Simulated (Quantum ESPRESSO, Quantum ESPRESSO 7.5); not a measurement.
## 1T-SnS2, layer by layer

Wanted: polarisability and band edges of 1T-SnS2, layer by layer.

Method: plane-wave DFT, PBE, GBRV ultrasoft pseudopotentials (geometry by pw.x at PBE-D3(BJ), GBRV ultrasoft), in Quantum ESPRESSO 7.5.

## (1) Starting point

The cell holds 3 atoms: 2 S and 1 Sn. Its edges and angles: a = 3.700 Å, b = 3.700 Å, c = 18.815 Å, α = 90.0°, β = 90.0°, γ = 120.0°. It derives from SnS2. Vacuum lies along c.

## (2) Relaxing cell and ions, 1 layer

Cell and atoms are relaxed with a D3(BJ) correction; only the in-plane cell moves (cell_dofree = 2Dxy), and the cutoff is raised for the stress.

Contents of n1.relax.in:

```
&control
  prefix = 'n1.relax'
  outdir = './out'
  pseudo_dir = './pseudo'
  nstep = 50
  forc_conv_thr = 0.0004
  calculation = 'vc-relax'
  etot_conv_thr = 1e-06
/
&system
  ibrav = 0
  nat = 3
  ntyp = 2
  ecutwfc = 50
  ecutrho = 250
  vdw_corr = 'grimme-d3'
  dftd3_version = 4
  occupations = 'smearing'
  smearing = 'fd'
  degauss = 0.004
/
&electrons
  conv_thr = 1e-09
  mixing_beta = 0.4
  electron_maxstep = 120
  mixing_mode = 'plain'
/
&ions
/
&cell
  cell_dofree = '2Dxy'
  press_conv_thr = 0.3
/
ATOMIC_SPECIES
  S   32.0600  s_pbe_v1.4.uspp.F.UPF
  Sn  118.7100  sn_pbe_v1.4.uspp.F.UPF
CELL_PARAMETERS angstrom
  3.70000000000000 0.00000000000000 0.00000000000000
  -1.85000000000000 3.20429399400242 0.00000000000000
  0.00000000000000 0.00000000000000 18.81516684265295
ATOMIC_POSITIONS crystal
  S   0.666666666667 0.333333333333 0.451763200990
  Sn  0.000000000000 0.000000000000 0.500000000000
  S   0.333333333333 0.666666666667 0.548236799010
K_POINTS automatic
  12 12 1 0 0 0
```

Command:

```sh
> OMP_NUM_THREADS=1 mpirun -n 4 pw.x -nk 4 -in n1.relax.in > n1.relax.out
```

The program printed:

```text
Program PWSCF v.7.5 starts
[citation notice left out]

     Parallel version (MPI & OpenMP), running on       4 processor cores
     Number of MPI processes:                 4
     Threads/MPI process:                     1

     MPI processes distributed on     1 nodes
[...]
Current dimensions of program PWSCF are:
     Max number of different atomic species (ntypx) = 10
     Max number of k-points (npk) =  40000
     Max angular momentum in pseudopotentials (lmaxx) =  4
     Message from routine setup:
     using ibrav=0 with symmetry is DISCOURAGED, use correct ibrav instead

     K-points division:     npool     =       4
     Subspace diagonalization in iterative solution of the eigenvalue problem:
     a serial algorithm will be used

     G-vector sticks info
     --------------------
     sticks:   dense  smooth     PW     G-vecs:    dense   smooth      PW
     Sum         847     673    199               100661    72041   11553

     Using Slab Decomposition

     bravais-lattice index     =            0
     lattice parameter (alat)  =       6.9920  a.u.
     unit-cell volume          =    1505.3544 (a.u.)^3
     number of atoms/cell      =            3
     number of atomic types    =            2
     number of electrons       =        26.00
     number of Kohn-Sham states=           17
     kinetic-energy cutoff     =      50.0000  Ry
     charge density cutoff     =     250.0000  Ry
     scf convergence threshold =      1.0E-09
     mixing beta               =       0.4000
     number of iterations used =            8  plain     mixing
     energy convergence thresh.=      1.0E-06
     force convergence thresh. =      4.0E-04
     press convergence thresh. =      3.0E-01
     Exchange-correlation=  SLA  PW   PBX  PBC
                           (   1   4   3   4   0   0   0)
     nstep                     =           50

     celldm(1)=   6.991987  celldm(2)=   0.000000  celldm(3)=   0.000000
     celldm(4)=   0.000000  celldm(5)=   0.000000  celldm(6)=   0.000000

     crystal axes: (cart. coord. in units of alat)
               a(1) = (   1.000000   0.000000   0.000000 )
               a(2) = (  -0.500000   0.866025   0.000000 )
               a(3) = (   0.000000   0.000000   5.085180 )

     reciprocal axes: (cart. coord. in units 2 pi/alat)
               b(1) = (  1.000000  0.577350 -0.000000 )
               b(2) = (  0.000000  1.154701  0.000000 )
               b(3) = (  0.000000 -0.000000  0.196650 )

     PseudoPot. # 1 for S  read from file:
     ./pseudo/s_pbe_v1.4.uspp.F.UPF
     Pseudo is Ultrasoft + core correction, Zval =  6.0
     Generated by new atomic code, or converted to UPF format
     Using radial grid of  907 points,  6 beta functions with:
                l(1) =   0
                l(2) =   0
                l(3) =   1
                l(4) =   1
                l(5) =   2
                l(6) =   2
     Q(r) pseudized with  8 coefficients,  rinner =    1.300   1.300   1.300
                                                       1.300   1.300

     PseudoPot. # 2 for Sn read from file:
     ./pseudo/sn_pbe_v1.4.uspp.F.UPF
     Pseudo is Ultrasoft + core correction, Zval = 14.0
     Generated by new atomic code, or converted to UPF format
     Using radial grid of  891 points,  6 beta functions with:
                l(1) =   0
                l(2) =   0
                l(3) =   1
                l(4) =   1
                l(5) =   2
                l(6) =   2
     Q(r) pseudized with  8 coefficients,  rinner =    1.350   1.350   1.350
                                                       1.350   1.350

     atomic species   valence    mass     pseudopotential
     S                 6.00    32.06000     S ( 1.00)
     Sn               14.00   118.71000     Sn( 1.00)

     12 Sym. Ops., with inversion, found

   Cartesian axes

     site n.     atom                  positions (alat units)
         1        S      tau(   1) = (   0.5000000   0.2886751   2.2972973  )
         2        Sn     tau(   2) = (   0.0000000   0.0000000   2.5425901  )
         3        S      tau(   3) = (  -0.0000000   0.5773503   2.7878829  )

     --------------------------------------------
     DFT-D3 Dispersion Correction (3-body terms):
     --------------------------------------------
       Reference C6 values for interpolation:

         atom   Coordination number   C6
         S          0.000           268.01
         S          0.995           261.99
         S          1.990           251.62
         Sn         0.000          1255.14
         Sn         0.951          1084.09
         Sn         1.950          1010.83
         Sn         2.926           818.29
         Sn         3.912           672.20

       Values used:

         atom   Coordination number  R0_AB[au]  C6      C8
         S          4.249            3.128    251.62  12327.25
         Sn         7.139            3.957    672.20  84369.06
         S          4.249            3.128    251.62  12327.25

         Molecular C6 ( Ry / a.u.^6 ) =      3319.24

     number of k points=    19  Fermi-Dirac smearing, width (Ry)=  0.0040
                       cart. coord. in units 2pi/alat
        k(    1) = (   0.0000000   0.0000000   0.0000000), wk =   0.0138889
        k(    2) = (   0.0000000   0.0962250   0.0000000), wk =   0.0833333
        k(    3) = (   0.0000000   0.1924501   0.0000000), wk =   0.0833333
        k(    4) = (   0.0000000   0.2886751   0.0000000), wk =   0.0833333
        k(    5) = (   0.0000000   0.3849002   0.0000000), wk =   0.0833333
        k(    6) = (   0.0000000   0.4811252   0.0000000), wk =   0.0833333
        k(    7) = (   0.0000000  -0.5773503   0.0000000), wk =   0.0416667
        k(    8) = (   0.0833333   0.1443376   0.0000000), wk =   0.0833333
        k(    9) = (   0.0833333   0.2405626   0.0000000), wk =   0.1666667
        k(   10) = (   0.0833333   0.3367877   0.0000000), wk =   0.1666667
[...]
k(   19) = (   0.3333333   0.5773503   0.0000000), wk =   0.0277778

     Dense  grid:   100661 G-vectors     FFT dimensions: (  36,  36, 180)

     Smooth grid:    72041 G-vectors     FFT dimensions: (  32,  32, 162)

     Estimated max dynamical RAM per process >     164.96 MB

     Estimated total dynamical RAM >     586.10 MB

     Check: negative core charge=   -0.000001

     Initial potential from superposition of free atoms

     starting charge      24.9999, renormalised to      26.0000

     negative rho (up, down):  1.993E-04 0.000E+00
     Starting wfcs are   17 randomized atomic wfcs

[...]
atom    1 type  1   force =     0.00000000    0.00000000   -0.08513998
     atom    2 type  2   force =    -0.00000000    0.00000000    0.00000000
     atom    3 type  1   force =    -0.00000000    0.00000000    0.08513998

     Total force =     0.120406     Total SCF correction =     0.000051

     Computing stress (Cartesian axis) and pressure

     negative rho (up, down):  3.917E-04 0.000E+00
          total   stress  (Ry/bohr**3)                   (kbar)     P=       17.78
   0.00007381  -0.00000000   0.00000000           10.86       -0.00        0.00
  -0.00000000   0.00007381   0.00000000           -0.00       10.86        0.00
   0.00000000   0.00000000   0.00021499            0.00        0.00       31.63

     Energy error            =      7.4E-02 Ry
     Gradient error          =      8.5E-02 Ry/Bohr
     Cell gradient error     =      1.1E+01 kbar

     number of scf cycles    =   3
     number of bfgs steps    =   2

     enthalpy           old  =    -207.4476337548 Ry
     enthalpy           new  =    -207.5218966492 Ry

     CASE: enthalpy          _new < enthalpy          _old

     new trust radius        =       0.2747157275 bohr
     new conv_thr            =       0.0000000010 Ry

     new unit-cell volume =   1660.36749 a.u.^3 (   246.04108 Ang^3 )
     density =      1.23393 g/cm^3

CELL_PARAMETERS (angstrom)
   3.885835913   0.000000000   0.000000000
  -1.942917956   3.365232616   0.000000000
   0.000000000   0.000000000  18.815166843

ATOMIC_POSITIONS (crystal)
S                0.6666666667        0.3333333333        0.4298880225
Sn               0.0000000000        0.0000000000        0.5000000000
S                0.3333333333        0.6666666667        0.5701119775

[...]
NEW-OLD atomic charge density approx. for the potential
     New effective cutoffs (rho, wfc):  248.66   49.99

     negative rho (up, down):  4.017E-04 0.000E+00

     total cpu time spent up to now is       52.7 secs

     per-process dynamical memory:    89.0 Mb

[...]
!    total energy              =    -207.55175784 Ry
[...]
Total force =     0.039261     Total SCF correction =     0.000032
[...]
number of bfgs steps    =   3
[...]
new trust radius        =       0.1009198059 bohr
[...]
!    total energy              =    -207.55576901 Ry
[...]
Total force =     0.014837     Total SCF correction =     0.000018
[...]
number of bfgs steps    =   4
[...]
new trust radius        =       0.0833948232 bohr
[...]
!    total energy              =    -207.55910593 Ry
[...]
Total force =     0.001873     Total SCF correction =     0.000027
[...]
number of bfgs steps    =   5
[...]
new trust radius        =       0.0917343056 bohr
[...]
!    total energy              =    -207.56368560 Ry
[...]
Total force =     0.016332     Total SCF correction =     0.000009
[...]
number of bfgs steps    =   6
[...]
new trust radius        =       0.1376014583 bohr
[...]
!    total energy              =    -207.56892134 Ry
[...]
Total force =     0.025298     Total SCF correction =     0.000022
[...]
number of bfgs steps    =   7
[...]
new trust radius        =       0.2064021875 bohr
[...]
!    total energy              =    -207.57379441 Ry
[...]
Total force =     0.021304     Total SCF correction =     0.000004
[...]
number of bfgs steps    =   8
[...]
new trust radius        =       0.0383110347 bohr
[...]
!    total energy              =    -207.57480137 Ry
[...]
Total force =     0.006290     Total SCF correction =     0.000003
[...]
number of bfgs steps    =   9
[...]
new trust radius        =       0.0240385955 bohr
[...]
Self-consistent Calculation

     iteration #  1     ecut=    50.00 Ry     beta= 0.40
     Davidson diagonalization with overlap
     ethr =  1.00E-06,  avg # of iterations =  6.1

     negative rho (up, down):  2.346E-04 0.000E+00

     total cpu time spent up to now is      160.2 secs

     total energy              =    -207.57489937 Ry
     estimated scf accuracy    <       0.00002863 Ry

[...]
iteration #  7     ecut=    50.00 Ry     beta= 0.40
[...]
negative rho (up, down):  2.344E-04 0.000E+00

[...]
End of self-consistent calculation

          k = 0.0000 0.0000 0.0000 (  8955 PWs)   bands (ev):

   -23.4362 -23.4362 -23.3901 -23.3654 -23.3654 -16.1087 -14.3635  -7.6028
    -3.5510  -3.0664  -3.0664  -2.6914  -2.6914  -0.1274   1.2963   2.8863
     2.8863

          k =-0.0000 0.0977 0.0000 (  8957 PWs)   bands (ev):

   -23.4399 -23.4315 -23.3872 -23.3687 -23.3654 -16.0312 -14.3057  -7.6149
    -3.6660  -3.4994  -3.2946  -2.9970  -2.6253   0.1699   1.7008   2.7197
     3.0573

          k =-0.0000 0.1954 0.0000 (  8959 PWs)   bands (ev):

   -23.4517 -23.4199 -23.3809 -23.3738 -23.3648 -15.8028 -14.1453  -7.7013
    -4.7136  -3.7184  -3.7032  -3.4083  -2.6141   0.3792   2.1168   3.0677
     3.4578

          k =-0.0000 0.2930 0.0000 (  8972 PWs)   bands (ev):

   -23.4701 -23.4073 -23.3888 -23.3621 -23.3607 -15.4386 -13.9246  -8.0054
    -5.6648  -4.3548  -4.1533  -3.2880  -2.6860   0.0008   2.3323   3.5711
     3.8293

          k =-0.0000 0.3907 0.0000 (  8976 PWs)   bands (ev):

   -23.4898 -23.4002 -23.3978 -23.3508 -23.3481 -14.9754 -13.7225  -8.5712
    -6.3526  -4.6955  -4.5125  -3.1932  -2.7835  -0.5286   2.3391   3.5448
     4.0005

          k =-0.0000 0.4884 0.0000 (  8996 PWs)   bands (ev):

   -23.5048 -23.4040 -23.3983 -23.3403 -23.3377 -14.4990 -13.6452  -9.1176
    -6.8166  -4.7457  -4.7359  -3.1673  -2.8599  -0.9168   2.2263   3.4901
     4.0265

[...]
the Fermi energy is    -1.7973 ev

!    total energy              =    -207.57490225 Ry
     estimated scf accuracy    <          6.4E-11 Ry
     smearing contrib. (-TS)   =      -0.00000001 Ry
     internal energy E=F+TS    =    -207.57490225 Ry

     The total energy is F=E-TS. E is the sum of the following terms:
     one-electron contribution =    -820.90039842 Ry
     hartree contribution      =     416.93535273 Ry
     xc contribution           =     -59.96119099 Ry
     ewald contribution        =     256.40263817 Ry
     DFT-D3 Dispersion         =      -0.05130374 Ry

     convergence has been achieved in   7 iterations

     negative rho (up, down):  2.344E-04 0.000E+00

     Forces acting on atoms (cartesian axes, Ry/au):

     atom    1 type  1   force =    -0.00000000    0.00000000   -0.00015607
     atom    2 type  2   force =     0.00000000    0.00000000    0.00000000
     atom    3 type  1   force =     0.00000000    0.00000000    0.00015607

     Total force =     0.000221     Total SCF correction =     0.000016

     Computing stress (Cartesian axis) and pressure

     negative rho (up, down):  2.344E-04 0.000E+00
          total   stress  (Ry/bohr**3)                   (kbar)     P=       -0.91
   0.00000031  -0.00000000   0.00000000            0.05       -0.00        0.00
  -0.00000000   0.00000031   0.00000000           -0.00        0.05        0.00
   0.00000000   0.00000000  -0.00001911            0.00        0.00       -2.81

     Energy error            =      1.0E-04 Ry
     Gradient error          =      1.6E-04 Ry/Bohr
     Cell gradient error     =      4.5E-02 kbar

     number of scf cycles    =  11
     number of bfgs steps    =  10

     enthalpy           old
```

Wall time 3.4 min (4 MPI ranks of Arm Neoverse V2, shared host); peak memory 0.77 GiB; 14 min of CPU time.

Step by step:

```csv
step,energy less that of the first step (eV),largest force (eV/Å),volume (Å³)
1,0.0000,6.1592,223.07
2,-1.8321,3.9690,232.95
3,-2.8425,2.1890,240.81
4,-3.2488,0.7138,246.04
5,-3.3034,0.2697,245.87
6,-3.3488,0.0340,243.35
7,-3.4111,0.2969,237.87
8,-3.4823,0.4599,229.77
9,-3.5486,0.3873,217.88
10,-3.5623,0.1144,215.80
11,-3.5637,0.0040,216.48
12,-3.5637,0.0001,216.49
13,-3.5521,0.0000,216.49
```

```csv
cell as run,before,after,change
a (Å),3.700,3.645,-1.5 %
b (Å),3.700,3.645,-1.5 %
```

The atoms that moved most (Å, along periodic axes as changes of fractional coordinates times the final cell, across vacuum about the mean position):

```csv
atom,dx,dy,dz,length
S1,0.000,0.000,-0.583,0.583
S3,0.000,0.000,0.583,0.583
```

The relaxed structure:

```xyz
3
Lattice="3.6450 0.0000 0.0000 -1.8225 3.1567 0.0000 0.0000 0.0000 18.8152" Properties=species:S:1:pos:R:3
S     1.8225    1.0522    7.9173
Sn    0.0000    0.0000    9.4076
S     0.0000    2.1045   10.8979
```

 The last row is no step: it is a fresh SCF in the final cell with a new plane-wave basis, +12 meV from the row before, a sign that the cell is biased by the basis (Pulay stress).

Numbers from this step:

* free energy: -2824.1888 eV
* Fermi energy: -1.798 eV

(Part 1 of 7 ends here.)

[Logs are printed without paths, hosts, clocks, repeated set-up lines and the standing remarks that a program may print on its own settings, such as how far it seeks lower states.]

[Hosts, paths, dates, database ids (printed as entryN), source tags and the programs' standing remarks are cut or masked in the printed files.]

[Maps of the electrostatic potential energy from the unnamed code leave out the sawtooth potential of an applied field or a dipole correction, so their vacuum need not be flat; planar profiles and work functions include it.]
